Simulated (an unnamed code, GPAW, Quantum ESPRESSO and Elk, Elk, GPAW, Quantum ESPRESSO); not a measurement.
**AlNi3 in 4 programs: moments and magnetic orders**

The same cells, starting moments, k meshes and smearing of AlNi3 go to the unnamed code, GPAW, Quantum ESPRESSO and Elk. The programs differ in their basis and their treatment of the core. How much does that matter?

Main program and level: unnamed code, GPAW, Quantum ESPRESSO and Elk; PBE, collinear spins, no spin–orbit coupling, Fermi–Dirac smearing of 0.05 eV.

**1. The starting structure**

Symmetry: Pm-3m, No. 221, cubic system. The conventional cell has a = 3.523 Å, b = 3.523 Å, c = 3.523 Å, α = 90.00°, β = 90.00°, γ = 90.00°. Al has 12 Ni at 2.49 Å nearest. Ni has 4 Al at 2.49 Å and 8 Ni at 2.49 Å nearest. Farther neighbours are not listed.

The cell comes from a database of computed structures and need not be the stable phase.

**2. The unnamed code (plane waves, PAW)**

Plane waves with its own PAW files (soft_1), which freeze the core. Its search for a lower state at the end was switched off for all its runs here.

input.yaml

```yaml
crystal:
  lattice:
    - [3.5230547267, 0.0, 0.0]
    - [0.0, 3.5230547267, 0.0]
    - [0.0, 0.0, 3.5230547267]
  atoms:
    - { symbol: Al, position: [0.0, 0.0, 0.0] }
    - { symbol: Ni, position: [0.0, 0.5, 0.5], spin: 1.0 }
    - { symbol: Ni, position: [0.5, 0.0, 0.5], spin: 1.0 }
    - { symbol: Ni, position: [0.5, 0.5, 0.0], spin: 1.0 }
magnetization:
  spin_polarized: true
kpoints:
  mp_grid: { grid: [10, 10, 10] }
hamiltonian:
  xc: pbe
  pseudopotentials: { kind: paw, paw: { folder: soft_1 } }
scf:
  occupations: { method: fermi_dirac, width: 0.05 }
  lower_state_search: "off"
checkpoint:
  write: ground.run
  compress: false
  write_wavefunctions: false
  write_every: 100000
```

The run is started by

```console
dft run input.yaml --threads 4 --pin off --max-ram 8192MiB --backend cpu --events-out ev --progress --plain --runs-dir out
```

Numbers of over 12 decimals in the logs are rounded to 6 here.

What it wrote:

```text
Engine: dft, aarch64-unknown-linux-gnu
Pseudopotentials: kind: paw
Pseudopotential: Al, paw, valence charge 3, recommended cutoff 420 eV (normal), soft_1/Al.paw
Pseudopotential: Ni, paw, valence charge 18, recommended cutoff 420 eV (normal), soft_1/Ni.paw
Functional definition: PBE
  parameter kappa = 0.804
  parameter beta = 0.066725
  exchange = pbe_x(kappa = kappa, mu = beta*pi^2/3)
  correlation = pbe_c(beta = beta)
Crystal: 4 atoms, lattice volume = 43.728 Å³
Basis set: ecut = 420 eV, 847 PW (Γ)
Bands: 36, of which v1, the nominal top of the filled ones, is band 29 counted from 1 (28 counted from 0)
Symmetry: 48 space group operations
Space group: Pm-3m (ITA 221), of the structure as read, at distance tolerance 3.5e-5 Å
Magnetic group: BNS 221.92 (UNI 1594), of the structure as read, at distance tolerance 3.5e-5 Å
k-points: 56 of 1000
Non-local potential: Al, projectors of the file, l = 0: 2, l = 1: 2, l = 2: 1
Non-local potential: Ni, projectors of the file, l = 0: 3, l = 1: 2, l = 2: 3, l = 3: 1
PAW form: soft (Blöchl's): semilocal exchange-correlation on the pseudo side does not see the compensation charge
PAW one-centre angular grid: Al, 110 points (default); XC on 64 Gauss nodes
PAW one-centre angular grid: Ni, 590 points (default); XC on 64 Gauss nodes
Initial density: superposition of atomic densities (chi_scale 0.1, normalization cell)
Starting moments: Σ|m| = 3 μB on 3 of 4 sites
Initial wavefunctions: pseudopotential atomic-orbital guess
Functional: x = pbe(κ = 0.804, μ = 0.219515), c = pbe(β = 0.066725)
[...]
iter 16 did not close the SCF: its close was put off for a magnetic moment that had not settled (scf_convergence_deferred on its scf_iter line)
SCF iter  16: F=-18058.384175 eV  HF=-18058.384175 eV  |F-HF|=8.00e-11  |Δ(HF+E_count)|=   4.95e-8  Δρ=2.74e-6 (↑2.74e-6 ↓2.39e-6)  dr2=1.13e-9  dr2_m=2.49e-9  M=0.699 μB ∫|m|=0.883 μB  β_m=0.92  ethr=1.75e-10  ⟨swp⟩=2.0  Hψ=11510  notcnv=0
SCF iter  17: F=-18058.384175 eV  HF=-18058.384175 eV  |F-HF|=4.00e-11  |Δ(HF+E_count)|=  9.57e-10  Δρ=8.24e-7 (↑5.76e-7 ↓8.24e-7)  dr2=1.36e-10  dr2_m=1.76e-10  M=0.699 μB ∫|m|=0.882 μB  ethr=1.98e-12  ⟨swp⟩=1.9  Hψ=11169  notcnv=0
SCF 1 converged in 17 iterations: F = -18058.384175 eV  dr2 = 1.36e-10
[...]
SCF converged after 17 iterations
Magnetization: 0.6992 μB (28.8496 up, 28.1504 down)
Absolute magnetization: 0.8824 μB (∫|ρ↑−ρ↓|, with the PAW one-centre terms)
Spin contamination: 0.0115 ħ² per cell (⟨S²⟩ above its minimum at these occupations)
Per-site moments (μB) at R_I (Å): [(-0.016338, 1.027610), (0.259941, 1.027610), (0.259941, 1.027610), (0.259941, 1.027610)]
Free energy (F): -18058.384175 eV
Harris-Foulkes:  -18058.384175 eV  (|F-HF|=4.00e-11)
Internal energy: -18058.356874 eV  (E = F + TS)
E sigma→0 (E₀):  -18058.370525 eV
Entropy (-TS):   -0.027300 eV (-6.825 meV/atom)
Fermi energy:    16.297752 eV
--- Per-component energies (eV) ---
  E_band       = -911.308830
  E_kinetic    = 1050.865805
  E_local      = -9767.498831  (includes V_loc(G=0)·N_el)
  E_nonlocal   = -344.814724
  E_hartree    = 5210.984460
  E_xc         = -380.010661
  E_vxc        = -471.013907  (∫ρ·V_xc dr)
  E_paw        = -5439.706562  (= ΣΔE_a)
  E_vpaw       = -1800.819543  (= ΣTr[D̂ρ^β])
  E_aug_tail   = 0.003181  (compensation charges beyond the density's cutoff)
  E_ewald      = -8388.179542
  E_smearing   = -0.027300  (= −TS)
  E_closure    = 0.000000  (closes the sum)
  Σ components = -18058.384175   (vs F -18058.384175, Δ=0.00e0)
```

Run time: 4.9 s. Hardware: 4 threads of Arm Neoverse V1, shared host; peak memory 0.39 GiB; 18 s of CPU time.

Site moment by atom:

```csv
atom,site moment (μB)
Al1,-0.016
Ni2,0.260
Ni3,0.260
Ni4,0.260
```

The run ends ferromagnetic, with a net moment of 0.699 μB a cell.

**3. GPAW (plane waves, PAW)**

Plane waves with the program's own PAW setups, which fix its choice of frozen core and projectors.

order1.py

```python
import json
import numpy as np
from ase import Atoms
from ase.parallel import paropen, parprint
from gpaw import GPAW

atoms = Atoms(['Al', 'Ni', 'Ni', 'Ni'],
    cell=[[3.52305473, 0.0, 0.0],
         [0.0, 3.52305473, 0.0],
         [0.0, 0.0, 3.52305473]],
    scaled_positions=[[0.0, 0.0, 0.0],
         [0.0, 0.5, 0.5],
         [0.5, 0.0, 0.5],
         [0.5, 0.5, 0.0]],
    pbc=True,
    magmoms=[0.0, 1.0, 1.0, 1.0])
atoms.calc = GPAW(mode={'name': 'pw', 'ecut': 550},
    xc='PBE',
    kpts={'size': (10, 10, 10), 'gamma': True},
    occupations={'name': 'fermi-dirac', 'width': 0.05},
    convergence={'density': 1e-05, 'energy': 1e-05},
    maxiter=200,
    symmetry={'tolerance': 1e-4},
    txt='order1.txt')
e = atoms.get_potential_energy(force_consistent=True)
res = {'free_energy': e, 'energy_sigma0': atoms.get_potential_energy(), 'fermi_energy': atoms.calc.get_fermi_level()}
res['moments'] = atoms.get_magnetic_moments().tolist()
res['total'] = atoms.get_magnetic_moment()
parprint('site moments (muB):', np.round(res['moments'], 3))
parprint(f"total moment: {res['total']:.3f} muB")
parprint(f'free energy: {e:.6f} eV')
atoms.calc.write('order1.gpw')
n = atoms.calc.get_pseudo_density()
up, down = (atoms.calc.get_pseudo_density(spin=i) for i in (0, 1))
np.savez('grids.npz', density=n, spin=up - down)
with paropen('results.json', 'w') as f:
    json.dump(res, f)
```

The run is started by

```console
OMP_NUM_THREADS=1 mpirun -n 8 gpaw python order1.py > order1.log
```

What it wrote:

```text
site moments (muB): [-0.014  0.263  0.263  0.263]
total moment: 0.707 muB
free energy: -27.292875 eV

--- order1.txt ---
Input parameters:
  mode=PW(ecut=550),
  convergence={'density': 1e-05, 'energy': 1e-05},
  kpts=MonkhorstPack(size=(10, 10, 10), gamma=True),
  maxiter=200,
  occupations=Occupations(name='fermi-dirac', width=0.05),
  symmetry=Symmetry(tolerance=0.0001),
  xc=XC(name='PBE')

Diagonalizing LCAO Hamiltonian
Converting LCAO to pw mode
   .--------.
  /|        |
 * |        |
 |Ni        |
 | .-Ni-----.
 |/    Ni  /
 Al-------*

Atoms  # Å, Bohr magnetons
|   | symbol |        x |        y |        z |    initial magnetic moments |
|---|--------|----------|----------|----------|-----------------------------|
| 0 |     Al | 0.000000 | 0.000000 | 0.000000 | ( 0.0000,  0.0000,  0.0000) |
| 1 |     Ni | 0.000000 | 1.761527 | 1.761527 | ( 0.0000,  0.0000,  1.0000) |
| 2 |     Ni | 1.761527 | 0.000000 | 1.761527 | ( 0.0000,  0.0000,  1.0000) |
| 3 |     Ni | 1.761527 | 1.761527 | 0.000000 | ( 0.0000,  0.0000,  1.0000) |

Number of symmetries: 48

BZ-sampling:
  Number of BZ points: 1000
  Number of IBZ points: 56

  Monkhorst-Pack size: [10, 10, 10]
  Monkhorst-Pack shift: [0.05, 0.05, 0.05]

Plane wave coefficients: 1328
Cutoff: 550.0 eV

Spin-components: 2 (collinear spins)
Bands:           37
Projectors:      23
Spin-degeneracy: 1
Datatype:        complex128

Parallelization:
  kpt:    8
  domain: 1
  band:   1

Density:
  Valence electrons: 51.0
  Components: 2
  Grid points: [20 20 20]
  Charge: 0.0  # |e|

Potential:
  Grid points: [20 20 20]

[... setups left out ...]
[...]
|iter:  12|  -27.279663c| -8.17c| -5.18c|  +0.7070|

Converged in 12 steps
Energy contributions relative to reference atoms: (reference = -130707.418607)

Energy contributions:
  Kinetic:          29.669900
  Coulomb:         -20.221903
  Zero:              0.254858
  External:          0.000000
  Xc:              -36.969305
  Entropy:          -0.026425
  Spinorbit:         0.000000
  ----------------------------
  Free energy:     -27.292875
  Extrapolated:    -27.279663

dipole moment: (-13.223768, -13.223768, -13.223768)  # |e|*Ang

Total magnetic moment: (0.000000, 0.000000, 0.707006)

Local magnetic moments
|        x |        y |         z |
|----------|----------|-----------|
| 0.000000 | 0.000000 | -0.013814 |  # Al   0
| 0.000000 | 0.000000 |  0.263136 |  # Ni   1
| 0.000000 | 0.000000 |  0.263136 |  # Ni   2
| 0.000000 | 0.000000 |  0.263136 |  # Ni   3

Fermi level: 8.995
Eigenvalues  # (at kpt = [0.000, 0.000, 0.000])
| band index |      eig [eV] | occ [0-1] |      eig [eV] | occ [0-1] |
|------------|---------------|-----------|---------------|-----------|
|          0 |       -54.694 |     1.000 |       -54.372 |     1.000 |
|        ... |               |           |               |           |
|         15 |         5.502 |     1.000 |         5.790 |     1.000 |
|         16 |         7.543 |     1.000 |         7.768 |     1.000 |
|         17 |         7.543 |     1.000 |         7.768 |     1.000 |
|         18 |         7.543 |     1.000 |         7.768 |     1.000 |
[...]
|         28 |        15.762 |     0.000 |        15.860 |     0.000 |
|         29 |        15.762 |     0.000 |        15.860 |     0.000 |
|         30 |        16.629 |     0.000 |        16.679 |     0.000 |
|        ... |               |           |               |           |
|         36 |        23.100 |     0.000 |        23.098 |     0.000 |

No gap
No difference between direct/indirect transitions
```

Spin moment in the augmentation sphere by atom:

```csv
atom,spin moment in the augmentation sphere (μB)
Al1,-0.014
Ni2,0.263
Ni3,0.263
Ni4,0.263
```

The run ends ferromagnetic, with a net moment of 0.707 μB a cell, +0.008 μB from the unnamed code.

**4. Parallel start in Quantum ESPRESSO**

Plane waves with published pseudopotentials, named in the input.

pw.in

```
&CONTROL
  calculation = 'scf'
  prefix = 'pwscf'
  outdir = './tmp'
  pseudo_dir = './pseudo'
  disk_io = 'nowf'
  tprnfor = .true.
  tstress = .true.
/
&SYSTEM
  ibrav = 0
  celldm(1) = 8
  nat = 4
  ntyp = 2
  ecutwfc = 40
  ecutrho = 280
  nbnd = 39
  occupations = 'smearing'
  smearing = 'fd'
  degauss = 0.00367493
  nspin = 2
  starting_magnetization(1) = 0
  starting_magnetization(2) = 0.0556
/
&ELECTRONS
  conv_thr = 8d-09
  electron_maxstep = 150
  mixing_beta = 0.3
/
ATOMIC_SPECIES
Al     26.9815 al_pbe_v1.uspp.F.UPF
Ni     58.6934 ni_pbe_v1.4.uspp.F.UPF
CELL_PARAMETERS alat
   0.8322010694414    0.0000000000000    0.0000000000000
   0.0000000000000    0.8322010694414    0.0000000000000
   0.0000000000000    0.0000000000000    0.8322010694414
ATOMIC_POSITIONS crystal
Al      0.0000000000    0.0000000000    0.0000000000
Ni      0.0000000000    0.5000000000    0.5000000000
Ni      0.5000000000    0.0000000000    0.5000000000
Ni      0.5000000000    0.5000000000    0.0000000000
K_POINTS automatic
10 10 10 0 0 0
```

The run is started by

```console
OMP_NUM_THREADS=1 mpirun -n 4 pw.x -nk 4 -in pw.in > pw.out
```

What it wrote:

```text
Program PWSCF v.7.5 starts
     [... lines left out ...]
     number of atoms/cell      =            4
     [... lines left out ...]
     number of electrons       =        57.00
     number of Kohn-Sham states=           39
     kinetic-energy cutoff     =      40.0000  Ry
     charge density cutoff     =     280.0000  Ry
     scf convergence threshold =      8.0E-09
     [... lines left out ...]
     48 Sym. Ops., with inversion, found
     [... lines left out ...]
     number of k points=    56  Fermi-Dirac smearing, width (Ry)=  0.0037
     [... lines left out ...]
     iteration # 17     ecut=    40.00 Ry     beta= 0.30
     [... lines left out ...]
     Magnetic moment per site  (integrated on atomic sphere of radius R)
     atom   1 (R=0.243)  charge=  1.2931  magn= -0.0167
     atom   2 (R=0.243)  charge= 16.7990  magn=  0.2557
     atom   3 (R=0.243)  charge= 16.7990  magn=  0.2557
     atom   4 (R=0.243)  charge= 16.7990  magn=  0.2557
     [... lines left out ...]
     the Fermi energy is    16.2311 ev
!    total energy              =   -1036.66097716 Ry
     estimated scf accuracy    <          7.2E-11 Ry
     smearing contrib. (-TS)   =      -0.00211854 Ry
     [... lines left out ...]
     total magnetization       =     0.69 Bohr mag/cell
     absolute magnetization    =     0.87 Bohr mag/cell
     convergence has been achieved in  17 iterations
     [... lines left out ...]
     Total force =     0.000000     Total SCF correction =     0.000000
     [... lines left out ...]
          total   stress  (Ry/bohr**3)                   (kbar)     P=       21.85
     [... lines left out ...]
   JOB DONE.
```

Spin moment in the atom's sphere by atom:

```csv
atom,spin moment in the atom's sphere (μB)
Al1,-0.017
Ni2,0.256
Ni3,0.256
Ni4,0.256
```

The run ends ferromagnetic, with a net moment of 0.688 μB a cell, -0.011 μB from the unnamed code.

(Continued in part 2 of 2.)

[Logs and program files are shortened in this print: banners, set-up blocks, solver, clock and traceback lines can be left out without a mark of their own.]

[Logs are printed without paths, hosts, clocks, repeated set-up lines and the standing remarks that a program may print on its own settings, such as how far it seeks lower states.]

[Hosts, paths, dates, database ids (printed as entryN), source tags and the programs' standing remarks are cut or masked in the printed files.]

[Where a cell is said to come from a database of computed structures, the database is the Materials Project.]
